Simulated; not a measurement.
# 2H-CrOSe bilayer (AA) in a perpendicular field, part 2 of 4

What dipole does a perpendicular field induce in the 2H-CrOSe bilayer (AA)? A positive field points along +c.

Plane-wave DFT, PBE-D3(BJ), built-in PAW (the session's first sound run).

So far. Step 2 (Relaxation): The lattice constant a goes from 2.927 to 2.901 Å.

## 3. Atoms held, field 0

A sawtooth potential applies the field, turning back in the middle of the vacuum. With the dipole correction the typed value is the field outside the slab. The induced dipole is small, so the SCF threshold is tight.

The cell differs from the one that the last finished run ended in (c 40.750 → 26.552 Å).

File input.yaml:

```yaml
crystal:
  lattice:
    - [2.9009150048, 0.0, 0.0]
    - [-1.4504575024, 2.5122660884, 0.0]
    - [0.0, 0.0, 26.55202026]
  atoms:
    - { symbol: Se, position: [0.3333333333, 0.6666666667, 0.3389572587] }
    - { symbol: Cr, position: [0.0, 0.0, 0.403526893] }
    - { symbol: O, position: [0.3333333333, 0.6666666667, 0.4419230266] }
    - { symbol: Se, position: [0.3333333333, 0.6666666667, 0.5584025468] }
    - { symbol: Cr, position: [0.0, 0.0, 0.6236791831] }
    - { symbol: O, position: [0.3333333333, 0.6666666667, 0.6610427413] }
kpoints:
  mp_grid: { grid: [18, 18, 1] }
  band_path:
    path: [[0, 0, 0], [0.5, 0, 0], [0.33333333, 0.33333333, 0], [0, 0, 0]]
    npoints: 16
hamiltonian:
  xc: pbe
  dispersion: d3bj
scf:
  occupations: { method: fermi_dirac, width: 0.05 }
  convergence: { dr2_threshold: 1.0e-10 }
efield:
  axis: 3
  dipole_correction: true
  ramp_position: 0.97
  ramp_width: 0.06
  amplitude: 0
output:
  dos: { projected: true, e_range: [-6, 5] }
  bader: true
  write_potential: true
  write_density: true
  volumetric_format: npy
  elf: true
```

The run is started by

```console
dft run input.yaml --threads 4 --pin off --max-ram 6144MiB --backend cpu --events-out ev --progress --plain --runs-dir out
```

Numbers of over 12 decimals in the logs are rounded to 6 here.

Log:

```text
[...]
Crystal: 6 atoms, lattice volume = 193.508 Å³
Basis set: ecut = 420 eV, 3785 PW (Γ)
Bands: 44, of which v1, the nominal top of the filled ones, is band 36 counted from 1 (35 counted from 0)
Symmetry: 6 space group operations
[...]
k-points: 37 of 324 (time reversal used)
[...]
SCF iter   1: F=—  HF=-18830.578641 eV  |F-HF|=—  |Δ(HF+E_count)|=         —  Δρ=1.42e-2  dr2=1.99e0  ethr=1.77e-3  p=-0.131 e·Å  D=-1.23e-1 V/Å  ΔV_dip=3.26 eV  dr2_dipole=7.72e-1  V_vac-E_F(+/−)=6.69/3.43 eV  ⟨swp⟩=9.6  Hψ=7402  notcnv=0
efield: sawtooth ramp at fractional position 0.9700 (set: `efield.ramp_position`, or a place that a band, a saddle search or an elastic batch's reference lends), width 0.0600; the density the first Hamiltonian is built on has a dipole p = -0.131 e·Å; the dipole correction subtracts the counter field D = -1.23e-1 V/Å, which shifts the + side's vacuum level by +3.26 eV against the − side's; the planar-averaged density in the ramp window peaks in size at 2.7e-5 e/Å³
[...]
SCF iter   2: F=—  HF=-18830.743561 eV  |F-HF|=—  |Δ(HF+E_count)|=   1.65e-1  Δρ=2.83e-2  dr2=4.52e0  ethr=1.77e-3  p=-0.108 e·Å  D=-1.01e-1 V/Å  ΔV_dip=2.69 eV  dr2_dipole=8.46e-1  V_vac-E_F(+/−)=6.54/3.85 eV  ⟨swp⟩=2.8  Hψ=2426  notcnv=0  defer=11
[...]
SCF iter  13: F=-18830.513858 eV  HF=-18830.513858 eV  |F-HF|=3.27e-11  |Δ(HF+E_count)|=  1.56e-10  Δρ=1.23e-7  dr2=7.88e-11  ethr=1.00e-12  p=-0.113 e·Å  D=-1.06e-1 V/Å  ΔV_dip=2.81 eV  dr2_dipole=8.31e-12  V_vac-E_F(+/−)=6.58/3.77 eV  ⟨swp⟩=1.9  Hψ=4163  notcnv=0
SCF 1 converged in 13 iterations: F = -18830.513858 eV  dr2 = 7.88e-11
[...]
NSCF: frozen V_eff on 49 k-points
efield: sawtooth ramp at fractional position 0.9700 (kept from the solve that this one continues, or follows in the run), width 0.0600; the density the first Hamiltonian is built on has a dipole p = -0.113 e·Å; the dipole correction subtracts the counter field D = -1.06e-1 V/Å, which shifts the + side's vacuum level by +2.81 eV against the − side's; the planar-averaged density in the ramp window peaks in size at 3.8e-6 e/Å³
[...]
SCF converged after 13 iterations
Free energy (F): -18830.513858 eV
[...]
Internal energy: -18830.494041 eV  (E = F + TS)
E sigma→0 (E₀):  -18830.503950 eV
Entropy (-TS):   -0.019817 eV (-3.303 meV/atom)
Fermi energy:    2.284579 eV
Dipole field:    D = -0.105779 V/Å  (p = -0.113119 e·Å, saw-weighted, corrected)
Work function:   Φ+ = 6.5815 eV   Φ− = 3.7729 eV
Levels:          The Fermi level and band energies are counted from a zero that moves with the ramp; work functions are not
[...]
--- Band table (eV; the first three rows and the last of 37) ---
  k-point 0: bands = [... 32 lower, 0.9802, 0.9802, 2.2852, 2.5364, 3.6789, 3.6789, 3.9403, 3.9403, ... 4 higher]
  k-point 1: bands = [... 32 lower, 0.8967, 0.9465, 2.2406, 2.4894, 3.6554, 3.6946, 3.9129, 3.9551, ... 4 higher]
  k-point 2: bands = [... 32 lower, 0.6894, 0.8605, 2.0911, 2.3370, 3.5912, 3.7176, 3.8378, 3.9751, ... 4 higher]
  k-point 36: bands = [... 32 lower, -0.6344, -0.0726, 1.0576, 1.1802, 2.2309, 2.3167, 3.2790, 3.4671, ... 4 higher]
--- Bader charges: 6 sites ---
  site symbol  charge [e]  shift [e]
     0     Se     -0.3906     0.0012
     1     Cr      1.3078     0.0001
     2      O     -0.9974     0.0010
     3     Se     -0.3064     0.0012
     4     Cr      1.3318     0.0001
     5      O     -0.9451     0.0013
  estimated error of the sums over rays = 6.5e-4 e
```

The job ended after 68 s (4 threads of Arm Neoverse N1, shared host; peak memory 0.71 GiB).

Numbers from this step:

```yaml
energy_at_zero_smearing: -18830.5039 eV
work_function_upper_face: 6.582 eV
work_function_lower_face: 3.773 eV
dipole_along_the_normal: -0.1131 e·Å
step_between_the_vacuum_levels: 2.809 eV
```

Running mean over a fixed 2.5 Å (it still follows the layers) of the planar mean; the ramp of the sawtooth is left out. Table of electron's electrostatic potential energy less the Fermi level by z:

| z (Å) | electron's electrostatic potential energy less the Fermi level (eV) |
| --- | --- |
| 3.5 | 3.77 |
| 4.0 | 3.77 |
| 4.5 | 3.77 |
| 5.0 | 3.77 |
| 5.5 | 3.76 |
| 6.0 | 3.72 |
| 6.5 | 3.56 |
| 7.0 | 2.74 |
| 7.5 | 0.641 |
| 8.0 | -1.83 |
| 8.5 | -4.13 |
| 9.0 | -6.26 |
| 9.5 | -8.79 |
| 10.0 | -10.00 |
| 10.5 | -10.2 |
| 11.0 | -9.29 |
| 11.5 | -7.01 |
| 12.0 | -3.52 |
| 12.5 | -0.364 |
| 13.0 | 1.12 |
| 13.5 | 0.282 |
| 14.0 | -2.14 |
| 14.5 | -4.45 |
| 15.0 | -6.87 |
| 15.5 | -9.12 |
| 16.0 | -10.0 |
| 16.5 | -9.92 |
| 17.0 | -8.50 |
| 17.5 | -5.58 |
| 18.0 | -1.62 |
| 18.5 | 2.11 |
| 19.0 | 5.04 |
| 19.5 | 6.36 |
| 20.0 | 6.55 |
| 20.5 | 6.58 |
| 21.0 | 6.58 |
| 21.5 | 6.58 |
| 22.0 | 6.58 |
| 22.5 | 6.58 |
| 23.0 | 6.58 |

The density of states has structure finer than the step of the table below, so its rows give means over 0.25 eV, whole bins alone (the curve runs from -6 to 1.99 eV). Peaks (eV: height): -4.590: 21.5, -2.440: 10.00, -2.360: 10.1, -1.090: 11.9, 0.420: 14.1, 1.550: 15.1, 1.720: 13.9.

The density of states by energy, zero at the Fermi level; means over each step:

| energy (eV) | density of states (states/eV a cell) |
| --- | --- |
| -5.75 | 4.41 |
| -5.50 | 3.44 |
| -5.25 | 5.50 |
| -5.00 | 4.67 |
| -4.75 | 6.35 |
| -4.50 | 11.6 |
| -4.25 | 2.78 |
| -4.00 | 2.02 |
| -3.75 | 1.90 |
| -3.50 | 1.75 |
| -3.25 | 5.77 |
| -3.00 | 3.02 |
| -2.75 | 4.57 |
| -2.50 | 4.06 |
| -2.25 | 2.91 |
| -2.00 | 2.89 |
| -1.75 | 3.73 |
| -1.50 | 1.82 |
| -1.25 | 2.16 |
| -1.00 | 7.54 |
| -0.75 | 3.59 |
| -0.50 | 1.14 |
| -0.25 | 0.920 |
| 0.00 | 2.16 |
| 0.25 | 6.38 |
| 0.50 | 5.63 |
| 0.75 | 7.95 |
| 1.00 | 4.25 |
| 1.25 | 2.68 |
| 1.50 | 8.52 |
| 1.75 | 8.60 |

Projected DOS per atom over height of the atomic layer and energy from the Fermi level. Layers: Se Cr O Se Cr O from below.

Values in states/eV, 22 rows by 6 columns, each cell a mean:
```
0.60 1.29 0.33 0.60 3.31 1.25
0.39 3.21 1.27 0.27 1.08 0.44
0.32 0.84 0.24 0.44 1.18 0.21
0.71 2.87 0.27 0.62 2.28 0.19
0.58 2.47 0.23 0.50 2.65 0.27
0.11 1.08 0.12 0.06 0.75 0.18
0.01 0.28 0.16 0.03 0.34 0.18
0.03 0.46 0.20 0.19 1.85 0.60
0.31 3.03 0.69 0.16 1.38 0.24
0.06 0.31 0.01 0.25 0.86 0.03
0.57 1.10 0.09 0.64 0.96 0.12
0.50 0.58 0.15 0.58 0.54 0.22
0.50 0.48 0.27 1.14 0.78 0.55
1.01 0.69 0.56 0.98 0.53 0.49
1.47 0.63 0.70 0.82 0.44 0.44
0.45 0.19 0.21 0.39 0.15 0.19
0.53 0.22 0.34 0.42 0.17 0.39
0.47 0.31 1.05 0.51 0.95 2.82
0.49 1.35 2.99 0.61 0.99 2.03
0.82 0.69 1.62 0.61 0.57 1.00
0.41 0.42 0.76 0.46 0.53 0.94
0.59 0.61 1.17 0.61 1.03 1.84
```
Columns: height of the atomic layer (Å) from 9 to 17.6 (not evenly spaced); rows upwards: energy from the Fermi level (eV) from -5.96 to 1.96.

The electronic bands at the labelled points (eV, zero at the Fermi level):

| point | band 33 | band 34 | band 35 | band 36 | band 37 | band 38 | band 39 | band 40 |
| --- | --- | --- | --- | --- | --- | --- | --- | --- |
| Γ | -1.30 | -1.30 | 0.00 | 0.25 | 1.39 | 1.39 | 1.66 | 1.66 |
| halfway | -1.81 | -1.63 | -0.92 | -0.68 | 0.44 | 0.60 | 1.16 | 1.38 |
| M | -1.75 | -1.54 | -1.11 | -0.86 | 0.27 | 0.37 | 0.54 | 0.68 |
| halfway | -2.97 | -2.45 | -1.02 | -0.83 | 0.09 | 0.17 | 0.82 | 0.98 |
| K | -2.92 | -2.36 | -1.23 | -1.10 | -0.05 | 0.03 | 0.99 | 1.18 |
| halfway | -2.59 | -2.37 | -0.96 | -0.73 | 0.32 | 0.47 | 0.88 | 1.03 |
| Γ | -1.30 | -1.30 | 0.00 | 0.25 | 1.39 | 1.39 | 1.66 | 1.66 |

Electrostatic potential energy in the ca plane at fractional y = 0.667, with atoms of Se and O within 0.2 Å of it. With pseudopotentials it is smooth inside the atoms' cores, unlike the true potential.

Ten even steps from '0' (-34 eV) to '9' (8 eV), each cell a mean:
```
99999999999999888886447899999988888644689999
99999999999999888886446899999988888644689999
99999999999998755677667899999875567766788999
99999999999997444357885348999744435787534899
99999999999996466547881005999646654787100599
99999999999996466547881004999646654787100499
99999999999997444357885238999744435787523799
99999999999998754577677899999875457766788999
```
Columns run along c (16.0 Å, from fractional 0.12 to 0.72 of the cell; values clipped at the 3rd and 97th percentile), rows up along a (2.9 Å). Atoms in or near the plane, at fractional coordinates: Se at (0.34, 0.33), O at (0.44, 0.33), Se at (0.56, 0.33), O at (0.66, 0.33).

Valence density in the ca plane at fractional y = 0.667, with atoms of Se and O within 0.2 Å of it. It is the smooth field of the valence electrons, not physical close to the nuclei.

Ten steps, logarithmic in the rise over the least value, from '0' (0 e/Å³) to '9' (27 e/Å³), each cell a mean:
```
00000000000000000011111122110000001111112211
00000000000000000011111122110000001111112211
00000000000000000112222112221000011222211222
00000000000000000135642112344200013564211234
00000000000000001259962113566310125996311356
00000000000000001259963113566310125997311356
00000000000000000236642112454200013664211245
00000000000000000122222112221100012222211222
```
Columns run along c (16.0 Å, from fractional 0.07 to 0.67 of the cell), rows up along a (2.9 Å). Atoms in or near the plane, at fractional coordinates: Se at (0.34, 0.33), O at (0.44, 0.33), Se at (0.56, 0.33), O at (0.66, 0.33).

ELF in the ca plane at fractional y = 0.667, with atoms of Se and O within 0.2 Å of it. It is the smooth field of the valence electrons, not physical close to the nuclei.

Values, 5 rows by 16 columns, each cell a mean:
```
0.00 0.00 0.00 0.00 0.00 0.04 0.20 0.35 0.16 0.14 0.08 0.03 0.23 0.34 0.16 0.12
0.00 0.00 0.00 0.00 0.01 0.17 0.56 0.63 0.27 0.26 0.39 0.10 0.59 0.61 0.21 0.31
0.00 0.00 0.00 0.00 0.04 0.54 0.83 0.54 0.41 0.59 0.76 0.28 0.78 0.57 0.34 0.66
0.00 0.00 0.00 0.00 0.06 0.60 0.83 0.40 0.41 0.58 0.74 0.31 0.75 0.45 0.35 0.61
0.00 0.00 0.00 0.00 0.02 0.30 0.73 0.71 0.34 0.40 0.60 0.16 0.74 0.70 0.26 0.49
```
Columns run along c (16.0 Å, from fractional 0.07 to 0.67 of the cell), rows up along a (2.9 Å). Atoms in or near the plane, at fractional coordinates: Se at (0.34, 0.33), O at (0.44, 0.33), Se at (0.56, 0.33), O at (0.66, 0.33).

The work function of the upper face is 6.58 eV.

## 4. Atoms held, field 0.05 V/Å

input.yaml: that of step 3 with these lines changed.

```diff
@@ -28,6 +28,4 @@
   ramp_width: 0.06
-  amplitude: 0
+  amplitude: 0.05
 output:
-  dos: { projected: true, e_range: [-6, 5] }
-  bader: true
   write_potential: true
@@ -35,2 +33 @@
   volumetric_format: npy
-  elf: true
```

Log:

```text
[...]
Crystal: 6 atoms, lattice volume = 193.508 Å³
Basis set: ecut = 420 eV, 3785 PW (Γ)
Bands: 44, of which v1, the nominal top of the filled ones, is band 36 counted from 1 (35 counted from 0)
Symmetry: 6 space group operations
[...]
k-points: 37 of 324 (time reversal used)
[...]
k-point 0: bands = [... 32 lower, 0.9715, 0.9715, 2.2745, 2.5304, 3.6679, 3.6679, 3.9327, 3.9327, ... 4 higher]
  k-point 1: bands = [... 32 lower, 0.8880, 0.9378, 2.2298, 2.4833, 3.6443, 3.6836, 3.9055, 3.9475, ... 4 higher]
  k-point 2: bands = [... 32 lower, 0.6780, 0.8517, 2.0802, 2.3306, 3.5799, 3.7065, 3.8304, 3.9674, ... 4 higher]
  k-point 36: bands = [... 32 lower, -0.6465, -0.0805, 1.0458, 1.1717, 2.2200, 2.3078, 3.2669, 3.4583, ... 4 higher]
[key lines of the parts left out:]
SCF converged after 18 iterations
Free energy (F): -18830.508721 eV
Fermi energy:    2.274620 eV
Dipole field:    D = -0.086399 V/Å  (p = -0.092394 e·Å, saw-weighted, corrected)
```

Wall time 48 s (4 threads); peak memory 0.68 GiB; 2.3 min of CPU time.

The dipole is -0.0924 e·Å, 0.0207 e·Å from its value without field.

## 5. Single point, field -0.05 V/Å

input.yaml: that of step 4 with these lines changed.

```diff
@@ -28,3 +28,3 @@
   ramp_width: 0.06
-  amplitude: 0.05
+  amplitude: -0.05
 output:
```

Log:

```text
[...]
Crystal: 6 atoms, lattice volume = 193.508 Å³
Basis set: ecut = 420 eV, 3785 PW (Γ)
Bands: 44, of which v1, the nominal top of the filled ones, is band 36 counted from 1 (35 counted from 0)
Symmetry: 6 space group operations
[...]
k-points: 37 of 324 (time reversal used)
[...]
k-point 0: bands = [... 32 lower, 0.9888, 0.9888, 2.2958, 2.5422, 3.6899, 3.6899, 3.9478, 3.9478, ... 4 higher]
  k-point 1: bands = [... 32 lower, 0.9052, 0.9551, 2.2512, 2.4953, 3.6663, 3.7056, 3.9202, 3.9625, ... 4 higher]
  k-point 2: bands = [... 32 lower, 0.7007, 0.8691, 2.1018, 2.3433, 3.6023, 3.7286, 3.8451, 3.9826, ... 4 higher]
  k-point 36: bands = [... 32 lower, -0.6223, -0.0647, 1.0693, 1.1885, 2.2417, 2.3255, 3.2910, 3.4759, ... 4 higher]
[key lines of the parts left out:]
SCF converged after 19 iterations
Free energy (F): -18830.520032 eV
Fermi energy:    2.294388 eV
Dipole field:    D = -0.125146 V/Å  (p = -0.133830 e·Å, saw-weighted, corrected)
```

Wall time 62 s (4 threads); peak memory 0.68 GiB; 2.3 min of CPU time.

The dipole is -0.134 e·Å, -0.0207 e·Å from its value without field.

## 6. Single point, field 0.1 V/Å

input.yaml: that of step 5 with these lines changed.

```diff
@@ -28,3 +28,3 @@
   ramp_width: 0.06
-  amplitude: -0.05
+  amplitude: 0.1
 output:
```

Log:

```text
[...]
Crystal: 6 atoms, lattice volume = 193.508 Å³
Basis set: ecut = 420 eV, 3785 PW (Γ)
Bands: 44, of which v1, the nominal top of the filled ones, is band 36 counted from 1 (35 counted from 0)
Symmetry: 6 space group operations
[...]
k-points: 37 of 324 (time reversal used)
[...]
k-point 0: bands = [... 32 lower, 0.9627, 0.9627, 2.2637, 2.5242, 3.6567, 3.6567, 3.9250, 3.9250, ... 4 higher]
  k-point 1: bands = [... 32 lower, 0.8792, 0.9290, 2.2189, 2.4770, 3.6331, 3.6724, 3.8979, 3.9397, ... 4 higher]
  k-point 2: bands = [... 32 lower, 0.6665, 0.8429, 2.0692, 2.3240, 3.5685, 3.6952, 3.8229, 3.9596, ... 4 higher]
  k-point 36: bands = [... 32 lower, -0.6589, -0.0886, 1.0339, 1.1631, 2.2089, 2.2987, 3.2546, 3.4492, ... 4 higher]
[key lines of the parts left out:]
SCF converged after 18 iterations
Free energy (F): -18830.504619 eV
Fermi energy:    2.264508 eV
Dipole field:    D = -0.067015 V/Å  (p = -0.071666 e·Å, saw-weighted, corrected)
```

It took 56 s on 4 threads; peak memory 0.69 GiB; 2.3 min of CPU time.

The dipole is -0.0717 e·Å, 0.0415 e·Å from its value without field.

## 7. Atoms held, field 0.2 V/Å

input.yaml: that of step 6 with these lines changed.

```diff
@@ -28,3 +28,3 @@
   ramp_width: 0.06
-  amplitude: 0.1
+  amplitude: 0.2
 output:
```

Log:

```text
[...]
Crystal: 6 atoms, lattice volume = 193.508 Å³
Basis set: ecut = 420 eV, 3785 PW (Γ)
Bands: 44, of which v1, the nominal top of the filled ones, is band 36 counted from 1 (35 counted from 0)
Symmetry: 6 space group operations
[...]
k-points: 37 of 324 (time reversal used)
[...]
k-point 0: bands = [... 32 lower, 0.9447, 0.9447, 2.2415, 2.5116, 3.6339, 3.6339, 3.9092, 3.9092, ... 4 higher]
  k-point 1: bands = [... 32 lower, 0.8612, 0.9109, 2.1967, 2.4641, 3.6103, 3.6496, 3.8824, 3.9239, ... 4 higher]
  k-point 2: bands = [... 32 lower, 0.6430, 0.8248, 2.0468, 2.3105, 3.5453, 3.6724, 3.8073, 3.9437, ... 4 higher]
  k-point 36: bands = [... 32 lower, -0.6840, -0.1050, 1.0097, 1.1454, 2.1863, 2.2803, 3.2296, 3.4308, ... 4 higher]
[key lines of the parts left out:]
SCF converged after 17 iterations
Free energy (F): -18830.499526 eV
Fermi energy:    2.243828 eV
Dipole field:    D = -0.028229 V/Å  (p = -0.030188 e·Å, saw-weighted, corrected)
```

It took 57 s on 4 threads; peak memory 0.68 GiB.

The dipole is -0.0302 e·Å, 0.0829 e·Å from its value without field.

## 8. Single point, field 0.3 V/Å

input.yaml: that of step 7 with these lines changed.

```diff
@@ -28,4 +28,6 @@
   ramp_width: 0.06
-  amplitude: 0.2
+  amplitude: 0.3
 output:
+  dos: { projected: true, e_range: [-6, 5] }
+  bader: true
   write_potential: true
@@ -33 +35,2 @@
   volumetric_format: npy
+  elf: true
```

Log:

```text
[...]
Crystal: 6 atoms, lattice volume = 193.508 Å³
Basis set: ecut = 420 eV, 3785 PW (Γ)
Bands: 44, of which v1, the nominal top of the filled ones, is band 36 counted from 1 (35 counted from 0)
Symmetry: 6 space group operations
[...]
k-points: 37 of 324 (time reversal used)
[...]
k-point 36: bands = [... 32 lower, -0.7097, -0.1220, 0.9850, 1.1272, 2.1631, 2.2613, 3.2040, 3.4119, ... 4 higher]
--- Bader charges: 6 sites ---
  site symbol  charge [e]  shift [e]
     0     Se     -0.4025     0.0012
     1     Cr      1.3076     0.0001
     2      O     -0.9970     0.0010
     3     Se     -0.3069     0.0012
     4     Cr      1.3338     0.0001
     5      O     -0.9350     0.0013
  estimated error of the sums over rays = 6.5e-4 e
[key lines of the parts left out:]
SCF converged after 17 iterations
Free energy (F): -18830.498583 eV
Fermi energy:    2.222538 eV
Dipole field:    D = 0.010595 V/Å  (p = 0.011331 e·Å, saw-weighted, corrected)
```

It took 66 s on 4 threads; peak memory 0.7 GiB.

The dipole is 0.0113 e·Å, 0.124 e·Å from its value without field.

## 9. Response, atoms held

This step: plane-wave DFT, PBE-D3(BJ), built-in PAW; response to a field along the normal, atoms held.

The dipoles give the slope, and the difference of two potentials shows where the field is screened.

This step gave:

```yaml
equivalent_conductor_thickness_p_eps_0ae: 10.29 Å
distance_between_the_outer_atoms: 8.552 Å
```

Table of dipole of the cell by applied field:

| applied field (V/Å) | dipole of the cell (e·Å) |
| --- | --- |
| -0.050 | -0.134 |
| 0.000 | -0.113 |
| 0.050 | -0.0924 |
| 0.100 | -0.0717 |
| 0.200 | -0.0302 |
| 0.300 | 0.0113 |

Local field over the applied field, running mean. From the potentials at -0.05 and 0.05 V/Å; running mean over 2.5 Å. The local field over applied field by z:

| z (Å) | local field over applied field |
| --- | --- |
| 5 | 0.995 |
| 6 | 0.958 |
| 7 | 0.767 |
| 8 | 0.418 |
| 9 | 0.110 |
| 10 | 0.0206 |
| 11 | 0.0152 |
| 12 | 0.0112 |
| 13 | 0.0150 |
| 14 | 0.00968 |
| 15 | 0.00200 |
| 16 | 0.0152 |
| 17 | 0.137 |
| 18 | 0.456 |
| 19 | 0.803 |
| 20 | 0.975 |
| 21 | 0.998 |
| 22 | 1.000 |

The induced electron density oscillates, so the rows of the table below give means over windows of 1 Å about each position, cut where the curve ends. Its maxima inside the range that stand out by 2 % of the span (Å: e/Å³ per V/Å): 7.8: 0.00373, 10.8: 0.00163, 11.5: 2.0e-4, 13.9: 1.6e-4, 16.2: 2.5e-4, 16.8: 3.6e-4, 17.6: -0.00125. Its minima: 10.3: -0.00108, 11.1: -6.7e-4, 12.2: -1.8e-4, 15.9: -5.7e-4, 16.5: -4.9e-4, 17.3: -0.00248, 18.1: -0.00413.

Electrons, planar mean, per unit field. Induced electron density against z; means over each step:

| z (Å) | induced electron density (e/Å³ per V/Å) |
| --- | --- |
| 5 | 2.5e-5 |
| 6 | 2.3e-4 |
| 7 | 0.00153 |
| 8 | 0.00301 |
| 9 | 8.3e-4 |
| 10 | -4.9e-4 |
| 11 | 3.6e-4 |
| 12 | -5.9e-5 |
| 13 | -1.5e-5 |
| 14 | 1.1e-4 |
| 15 | 6.2e-5 |
| 16 | -2.0e-4 |
| 17 | -9.1e-4 |
| 18 | -0.00303 |
| 19 | -0.00132 |
| 20 | -1.3e-4 |
| 21 | -8.7e-6 |
| 22 | -6.2e-7 |

By hand: between -0.05 and 0.05 V/Å the dipole changes by 0.04144 e·Å, a slope of 0.4144 e·Å²/V. A perfect conductor of thickness t has p = ε₀AEt, so t = 180.95 × 0.4144 / 7.288 = 10.29 Å (e/ε₀ = 180.95 V·Å, A in Å²).

The induced dipole is that of a conductor 10.29 Å thick.

[end of part 2 of 4]

[Logs are printed without paths, hosts, clocks, repeated set-up lines and the standing remarks that a program may print on its own settings, such as how far it seeks lower states.]

[Hosts, paths, dates, database ids (printed as entryN), source tags and the programs' standing remarks are cut or masked in the printed files.]

[Maps of the electrostatic potential energy from the program leave out the sawtooth potential of an applied field or a dipole correction, so their vacuum need not be flat; planar profiles and work functions include it.]

[The density of states shown here was stored with 400 of the rows of the run's finer table, so its peaks can read low, often by over a quarter, or be missed, and its means over a window can be off by a tenth or more.]
